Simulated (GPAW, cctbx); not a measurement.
# Reading charge transfer from structure factors

ZnSiP2, I-42d (no. 122), a = 5.4252 Å, b = 5.4252 Å, c = 10.5261 Å, α = 90.00°, β = 90.00°, γ = 90.00°.

```
atom  mult.       x    y    z
 Zn1      4       0  1/2  1/4
  P1      8  0.7328  1/4  1/8
 Si1      4     1/2    0  1/4
```

The structure was built from the chalcopyrite structure type, with a starting volume within about 10 % of a database entry's, and then relaxed; it need not be the stable form.

Absolute values of the static structure factors of the conventional cell from DFT (PBE, GPAW) against free spherical atoms, in electrons:

| hkl | d (Å) | free atoms | crystal |
| --- | --- | --- | --- |
| 101 | 4.822 | 38.99 | 38.73 |
| 112 | 3.100 | 170.55 | 171.47 |
| 103 | 2.946 | 47.30 | 47.27 |
| 200 | 2.713 | 54.42 | 53.47 |
| 004 | 2.631 | 53.20 | 52.34 |
| 202 | 2.411 | 0.95 | 0.95 |
| 211 | 2.364 | 45.62 | 45.38 |
| 213 | 1.996 | 35.03 | 34.76 |
| 105 | 1.963 | 41.88 | 41.60 |
| 220 | 1.918 | 194.41 | 193.57 |

**Question.** Which way does charge move, and which reflections show it best?

Project each element's phase sum on the total phase. |F| rises if density moves to atoms that scatter in phase and falls if it moves to atoms that scatter against it; the rule is for low angles, since changes of shape take over beyond. Where all elements are in phase the terms compete, and the compactness of the donor's and the acceptor's density matters too.

| hkl | Zn in phase | P in phase | Si in phase | change (e) | (%) |
| --- | --- | --- | --- | --- | --- |
| 101 | +2.8 | -0.4 | -2.8 | -0.26 | -0.7 |
| 112 | +3.4 | +4.2 | +3.4 | +0.92 | +0.5 |
| 103 | +2.8 | +0.4 | -2.8 | -0.04 | -0.1 |
| 200 | +4.0 | -7.9 | +4.0 | -0.95 | -1.7 |
| 004 | +4.0 | -8.0 | +4.0 | -0.86 | -1.6 |
| 202 | 0.0 | +0.1 | 0.0 | 0.00 | 0.0 |
| 211 | +2.8 | +0.6 | -2.8 | -0.24 | -0.5 |
| 213 | +2.8 | -0.2 | -2.8 | -0.27 | -0.8 |

Low-angle reflections that set elements apart and change by more than 0.05 e: 101, 200, 004, 211 and 213 (103 and 202 hardly move and tell little). The signs fit a gain of density on P and a loss on Zn and Si. The best witness is 200, -1.7 %, where P enters with -7.9. The real-space density agrees: Voronoi charges Zn +0.21, P -0.18, Si +0.14 e. The shortest bond, P–Si, has Δρ = +0.20 e/Å³ at its midpoint, a covalent bond charge.

Run times and hardware (ZnSiP2), on shared hosts:

| program | run | level | atoms | k-mesh | cutoff | hardware | wall time |
| --- | --- | --- | --- | --- | --- | --- | --- |
| GPAW | relaxation | PBE | 8 | 3×3×3 | 570 eV | 4 MPI ranks of Arm Neoverse V2 | 98 s |
| GPAW | SCF and density | PBE | 8 | 4×4×4 | 450 eV | 4 MPI ranks of Arm Neoverse V2 | 15 s |
| cctbx | structure factors | – | – | – | – | 1 thread of Arm Neoverse V2 | 0.27 s |

Each time is that of one step. Some steps read the files of earlier runs, which need not all be listed here.

[Outputs are excerpts: Python notices, other lines and further rows are left out; steps that failed or that the build refused (PBEsol, TPSS) are not shown.]

[Logs are printed without paths, hosts, clocks, repeated set-up lines and the standing remarks that a program may print on its own settings, such as how far it seeks lower states.]
